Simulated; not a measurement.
# Simulated XPS, UPS and emission spectra of NiSb, part 4 of 5

Aim: the valence spectrum of NiSb from He I to hard X-rays, and which orbitals make each feature.

DFT, PBE, plane-wave PAW, default files, scalar-relativistic (the session's first sound run).

So far. Step 3 (With spin–orbit coupling): The starting moments have collapsed: the run ends non-magnetic. Step 5 (With PBEsol): The starting moments have collapsed: the run ends non-magnetic.

The database entry behind the starting cell differs from later determinations by our own check (c about 0.3 % short), so it need not match the best structure at ambient conditions.

### Step 6. With RPBE

This step: DFT, RPBE, plane-wave PAW, default files, scalar-relativistic.

The run is repeated with RPBE on the same cell, to see how much the levels hang on the functional.

input.yaml reads:

```yaml
crystal:
  lattice:
    - [3.928, 0.0, 0.0]
    - [-1.964, 3.4017477861, 0.0]
    - [0.0, 0.0, 5.12]
  atoms:
    - { symbol: Sb, position: [0.6666666667, 0.3333333333, 0.75] }
    - { symbol: Sb, position: [0.3333333333, 0.6666666667, 0.25] }
    - { symbol: Ni, position: [0.0, 0.0, 0.5], spin: 1.0 }
    - { symbol: Ni, position: [0.0, 0.0, 0.0], spin: 1.0 }
magnetization:
  spin_polarized: true
kpoints:
  mp_grid: { grid: [12, 12, 8] }
  band_path:
    path:
      - [[0.0, 0.0, 0.0], [0.5, 0.0, 0.0], [0.333333, 0.333333, 0.0], [0.0, 0.0, 0.0], [0.0, 0.0, 0.5], [0.5, 0.0, 0.5], [0.333333, 0.333333, 0.5], [0.0, 0.0, 0.5]]
      - [[0.5, 0.0, 0.5], [0.5, 0.0, 0.0]]
      - [[0.333333, 0.333333, 0.5], [0.333333, 0.333333, 0.0]]
    npoints: 10
scf:
  occupations: { method: fermi_dirac, width: 0.05 }
  n_extra_bands: 12
hamiltonian:
  xc: rpbe
  pseudopotentials: { kind: paw }
output:
  forces: true
  stress: true
  dos:
    projected: true
    de: 0.05
    e_range: [-36, 12]
    nscf_kmesh: { grid: [18, 18, 12] }
  fatbands: true
```

Started as:

```sh
$ dft run input.yaml --threads 2 --pin off --max-ram 4096MiB --backend cpu --events-out ev --progress --plain --runs-dir out
```

Numbers of over 12 decimals in the logs are rounded to 6 here.

The program printed:

```text
[...]
Crystal: 4 atoms, lattice volume = 68.414 Å³
Basis set: ecut = 420 eV, 1385 PW (Γ), exchange–correlation on 54×54×72 points (8 copies of the dense FFT grid, shifted against one another)
Bands: 45, of which v1, the nominal top of the filled ones, is band 33 counted from 1 (32 counted from 0)
Symmetry: 24 space group operations
[...]
k-points: 95 of 1152
[...]
Starting moments: Σ|m| = 2 μB on 2 of 4 sites
[...]
SCF iter  13: F=-24676.716129 eV  HF=-24676.716129 eV  |F-HF|=2.07e-9  |Δ(HF+E_count)|=  6.37e-10  Δρ=1.13e-6 (↑1.13e-6 ↓1.07e-6)  dr2=2.41e-9  dr2_m=6.17e-13  M=0.000 μB ∫|m|=0.000 μB  ethr=9.39e-12  ⟨swp⟩=8.5  Hψ=37425  notcnv=0
SCF 1 converged in 13 iterations: F = -24676.716129 eV  dr2 = 2.41e-9
[...]
SCF converged after 13 iterations
Magnetization: 0.0000 μB (33.0000 up, 33.0000 down)
Absolute magnetization: 0.0000 μB (∫|ρ↑−ρ↓|, with the PAW one-centre terms)
[...]
Per-site moments (μB) at R_I (Å): [(2.1878272457429168e-8, 1.074201), (2.1878272530532614e-8, 1.074201), (1.6958536750788932e-7, 1.056), (1.695853674285514e-7, 1.056)]
Free energy (F): -24676.716129 eV
[...]
Internal energy: -24676.701624 eV  (E = F + TS)
E sigma→0 (E₀):  -24676.708876 eV
Entropy (-TS):   -0.014505 eV (-3.626 meV/atom)
Fermi energy:    15.460414 eV
[...]
--- Stress (GPa, compression-positive) ---
        6.939711      -0.000000       0.000000
        0.000000       6.939711       0.000000
        0.000000       0.000000       6.329746
  P = ⅓ Tr σ = 6.7364 GPa (67.364 kbar)
--- Band table (eV; the first three rows and the last of 190) ---
  k-point 0 ↑: bands = [... 29 lower, 14.1100, 15.4205, 16.0091, 16.0091, 17.9340, 17.9340, 18.5838, 19.5004, ... 8 higher]
  k-point 1 ↑: bands = [... 29 lower, 14.0002, 15.3404, 16.1959, 16.1959, 17.9269, 17.9269, 18.7402, 19.0211, ... 8 higher]
  k-point 2 ↑: bands = [... 29 lower, 13.7802, 15.1778, 16.6271, 16.6271, 17.8908, 17.8908, 17.9896, 19.1826, ... 8 higher]
  k-point 94 ↓: bands = [... 29 lower, 13.4260, 14.0372, 14.0372, 14.1509, 14.1509, 19.7243, 19.7243, 22.8120, ... 8 higher]
```

Run time: 73 s. Hardware: 2 threads of Arm Neoverse V1, shared host; peak memory 0.86 GiB.

Numbers from this step:

| Item | Value |
| --- | --- |
| free energy | -24676.7161 eV |
| energy at zero smearing | -24676.7089 eV |
| smearing term TS | 0.01451 eV |
| Fermi energy | 15.46 eV |
| pressure | 6.736 GPa |
| share of occupied states in no projected shell | 0.0096 of the occupied states in the window |
| DOS at the Fermi level | 1.908 states/eV/cell |

The electronic bands at the labelled points (eV, zero at the Fermi level; # counts the bands kept):

```
    point  up #13  up #14  up #15  up #16  down #13  down #14  down #15  down #16
        Γ   -0.03    0.56    0.56    2.49     -0.03      0.56      0.56      2.49
  halfway   -1.33   -1.00   -0.34    0.85     -1.33     -1.00     -0.34      0.85
        M   -1.60   -1.40   -1.32   -0.33     -1.60     -1.40     -1.32     -0.33
  halfway   -1.51   -1.39   -1.34    0.14     -1.51     -1.39     -1.34      0.14
        K   -1.36   -1.36   -0.62   -0.62     -1.36     -1.36     -0.62     -0.62
  halfway   -1.33   -1.27   -0.41    1.81     -1.33     -1.27     -0.41      1.81
        Γ   -0.03    0.56    0.56    2.49     -0.03      0.56      0.56      2.49
  halfway   -0.27    1.18    1.18    2.45     -0.27      1.18      1.18      2.45
        A    0.27    0.27    2.08    2.08      0.27      0.27      2.08      2.08
  halfway   -0.71   -0.71    0.93    0.93     -0.71     -0.71      0.93      0.93
        L   -1.82   -1.82    0.18    0.18     -1.82     -1.82      0.18      0.18
  halfway   -1.67   -1.67   -0.80   -0.80     -1.67     -1.67     -0.80     -0.80
        H   -1.41   -1.41   -1.29   -1.29     -1.41     -1.41     -1.29     -1.29
  halfway   -0.76   -0.76   -0.36   -0.36     -0.76     -0.76     -0.36     -0.36
        A    0.27    0.27    2.08    2.08      0.27      0.27      2.08      2.08
jump to L   -1.82   -1.82    0.18    0.18     -1.82     -1.82      0.18      0.18
  halfway   -1.65   -1.51   -0.98    0.38     -1.65     -1.51     -0.98      0.38
        M   -1.60   -1.40   -1.32   -0.33     -1.60     -1.40     -1.32     -0.33
jump to H   -1.41   -1.41   -1.29   -1.29     -1.41     -1.41     -1.29     -1.29
  halfway   -1.41   -1.41   -1.07   -1.07     -1.41     -1.41     -1.07     -1.07
        K   -1.36   -1.36   -0.62   -0.62     -1.36     -1.36     -0.62     -0.62
```

Of the projections kept (Sb s, Sb p, Ni s, Ni d, not projected), the largest for each band there; the rest of the weight can lie on other orbitals:

```
point     up #13     up #14     up #15     up #16   down #13   down #14   down #15   down #16
    Γ  Ni d 0.87  Sb p 0.83  Sb p 0.83  Sb p 0.66  Ni d 0.87  Sb p 0.83  Sb p 0.83  Sb p 0.66
    M  Ni d 0.89  Ni d 0.99  Ni d 1.00  Ni d 0.70  Ni d 0.89  Ni d 0.99  Ni d 1.00  Ni d 0.70
    K  Ni d 1.00  Ni d 1.00  Ni d 0.51  Ni d 0.51  Ni d 1.00  Ni d 1.00  Ni d 0.51  Ni d 0.51
    Γ  Ni d 0.87  Sb p 0.83  Sb p 0.83  Sb p 0.66  Ni d 0.87  Sb p 0.83  Sb p 0.83  Sb p 0.66
    A  Sb p 0.48  Sb p 0.48  Sb p 0.71  Sb p 0.71  Sb p 0.48  Sb p 0.48  Sb p 0.71  Sb p 0.71
    L  Ni d 0.93  Ni d 0.93  Sb p 0.55  Sb p 0.55  Ni d 0.93  Ni d 0.93  Sb p 0.55  Sb p 0.55
```

Maxima picked by a test of local sharpness, so broad peaks and shoulders can be missing; peaks within 0.45 eV of a curve's cut are left out. Valence peaks, by row:

```
photon energy (eV)  binding energy (eV)  height (% of the maximum within 13 eV)  main shell  its share (%)
              21.2                  5.5                                   45.39       Sb 5p             95
              21.2                 3.55                                   76.56       Sb 5p          78.91
              21.2                  2.8                                     100       Sb 5p          65.74
              21.2                    2                                   69.42       Ni 3d          80.53
                60                 29.3                                   576.6       Sb 4d          99.99
                60                 2.75                                   61.39       Ni 3d          98.08
                60                    2                                     100       Ni 3d          99.31
               900                 29.3                                   553.1       Sb 4d          99.98
               900                  9.6                                   10.99       Sb 5s          76.27
               900                 2.75                                   67.68       Ni 3d          87.21
               900                    2                                     100       Ni 3d          97.36
              1487                 29.3                                   978.7       Sb 4d          99.98
              1487                  9.6                                   25.33       Sb 5s          82.99
              1487                  5.5                                   19.88       Sb 5p          61.52
              1487                 2.75                                   78.05       Ni 3d          72.93
              1487                    2                                     100       Ni 3d           93.9
              5950                 29.3                                   694.1       Sb 4d          99.95
              5950                  9.6                                     100       Sb 5s          92.28
              5950                 5.55                                   48.73       Sb 5p          66.96
              5950                 3.55                                   60.85       Sb 5p          75.02
              5950                 2.85                                   69.85       Sb 5p          71.86
              5950                 1.95                                    34.9       Ni 3d           54.6
              5950                 1.35                                   35.07       Sb 5p          37.97
              5950                  0.4                                   33.62       Sb 5p          59.89
```

Spectra as before, but with a recipe of its own (widths, and in some runs the light), which changes peak heights and what is resolved: Gaussian 0.45 eV, Lorentzian 0.05 eV plus 0.03 times the binding energy, linear light, analyser at 0°, Fermi edge at 300 K; some photon energies differ too.

The two runs compared:

```
                               quantity  this run  base run  difference
DOS at the Fermi level (states/eV/cell)    1.9083    1.9261     -0.0178
```

The starting moments have collapsed: the run ends non-magnetic.

### Step 7. All-electron datasets

This step: DFT, PBE, all-electron PAW with datasets made for the crystal, scalar-relativistic.

Datasets made for this crystal, with the cores solved again in each pass, check the frozen files.

input.yaml: that of step 6 with these lines changed.

```diff
@@ -24,4 +24,4 @@
 hamiltonian:
-  xc: rpbe
-  pseudopotentials: { kind: paw }
+  xc: pbe
+  pseudopotentials: { kind: all_electron, datasets: crystal }
 output:
```

The program printed:

```text
hamiltonian.pseudopotentials.datasets: crystal makes datasets for this crystal and solves the spheres of its atoms anew in each pass: cutoff 280.0 eV, the density's 1120.0 eV; recipe <digest>.33, for an error of 0.50 meV an atom under PBE, 2.0 meV for the cell; an energy difference from a run of another recipe may be off by several times the error for the cell, under r2SCAN by more, where some 0.1 meV an atom stays at smaller errors; Ni in spheres of 1.275 Å, 18 of its electrons in bands; Sb in spheres of 1.323 Å, 15 of its electrons in bands
scf.n_extra_bands = 12 over 33 filled bands (N_el = 66.0): the run solves 45 bands
Engine: dft, aarch64-unknown-linux-gnu
Pseudopotentials: kind: all_electron
Pseudopotential: Sb, paw, valence charge 15, recommended cutoff 280 eV (normal), crystal/all_electron/pbe/scalar/gaussian/Sb, Koelling and Harmon's equation, gaussian nucleus
Pseudopotential: Ni, paw, valence charge 18, recommended cutoff 280 eV (normal), crystal/all_electron/pbe/scalar/gaussian/Ni, Koelling and Harmon's equation, gaussian nucleus
Functional definition: PBE
  parameter kappa = 0.804
  parameter beta = 0.066725
  exchange = pbe_x(kappa = kappa, mu = beta*pi^2/3)
  correlation = pbe_c(beta = beta)
Error: memory limit exceeded: the `nscf pass` phase of `dos mesh` needs 5.03 GiB against the run's memory maximum of 4.00 GiB; largest carriers: site augmentations 4.16 GiB, unmodelled-tail allowance 0.30 GiB, wavefunctions 0.28 GiB, ion tables 0.17 GiB, source scf tables 0.08 GiB; a later phase of this entry needs more than this one; wavefunction blocks cannot be spilled: a non-self-consistent pass keeps every wavefunction block in memory
with nothing else changed it takes a maximum of at least 5.03 GiB, with nothing to spare, and 5.54 GiB leaves up to a tenth: --max-ram 5.54GiB where that set the maximum, else more of the term that did, and with no share typed, where 5.54 GiB is over 0.88 of the host's memory or its container's limit, a share of 0.88 or more that holds the maximum too (--max-ram-frac F), where one does; The budget is ten elevenths of [...]
`dos mesh` follows the SCF: where the deck gives it k-points, a mesh or a band count of its own, those are what to reduce (not on a resume, whose deck is fixed)
```

Elapsed: 0.71 s, on 2 threads; peak memory 0.2 GiB.

The input was rejected at the start.

The program's message: “Error: memory limit exceeded: the `nscf pass` phase of `dos mesh` needs 5.03 GiB against the run's memory maximum of 4.00 GiB; largest carriers: site augmentations 4.16 GiB, unmodelled-tail allowance …”

### Step 8. Another try

In this try the input is made faulty on purpose, to show what that does.

This step: DFT, PBE, plane-wave PAW, default files, scalar-relativistic; changed: scf.occupations = {"method": "fixed"}, scf.max_iter = 100.

input.yaml, the sections that differ from step 7:

```yaml
kpoints:
  mp_grid: { grid: [12, 12, 8] }
scf:
  occupations: { method: fixed }
  n_extra_bands: 12
  max_iter: 100
hamiltonian:
  xc: pbe
  pseudopotentials: { kind: paw }
output:
  forces: true
  stress: true
  dos:
    projected: true
    de: 0.05
    e_range: [-36, 12]
    nscf_kmesh: { grid: [18, 18, 12] }
# crystal, magnetization: as in step 7
```

The program printed:

```text
Error: inconsistent input (scf.occupations.method, magnetization): a σ = 0 step fill (method: fixed, or a smearing width below the step floor) with no hard lock on the total moment puts the same N_el/2 bands in each spin channel, which gives a total moment of zero, but the starting moments sum to +2.0000 μB; make the starting moments (crystal.atoms[].spin / magnetization.per_species / magnetization.initial_magnetization) sum to zero, or set magnetization.spin_locking.lock_magnetization: hard with an even integer magnetization.initial_magnetization, or use a smearing method with a finite width, such as fermi_dirac
```

Elapsed: 0.06 s, on 2 threads; peak memory 0.081 GiB.

The program refused the input before any cycle.

The program's message: “Error: inconsistent input (scf.occupations.method, magnetization): a σ = 0 step fill (method: fixed, or a smearing width below the step floor) with no hard lock on the total moment puts the same N_el/ …”

The change that led to it: scf.occupations = {"method": "fixed"}.

(Part 4 of 5 ends here.)

[Logs are printed without paths, hosts, clocks, repeated set-up lines and the standing remarks that a program may print on its own settings, such as how far it seeks lower states.]

[Hosts, paths, dates, database ids (printed as entryN), source tags and the programs' standing remarks are cut or masked in the printed files.]

[Maps of the electrostatic potential energy from the program leave out the sawtooth potential of an applied field or a dipole correction, so their vacuum need not be flat; work functions include it.]

[Peak lists hold at most the 14 tallest peaks of each spectrum; further lines can be left out.]
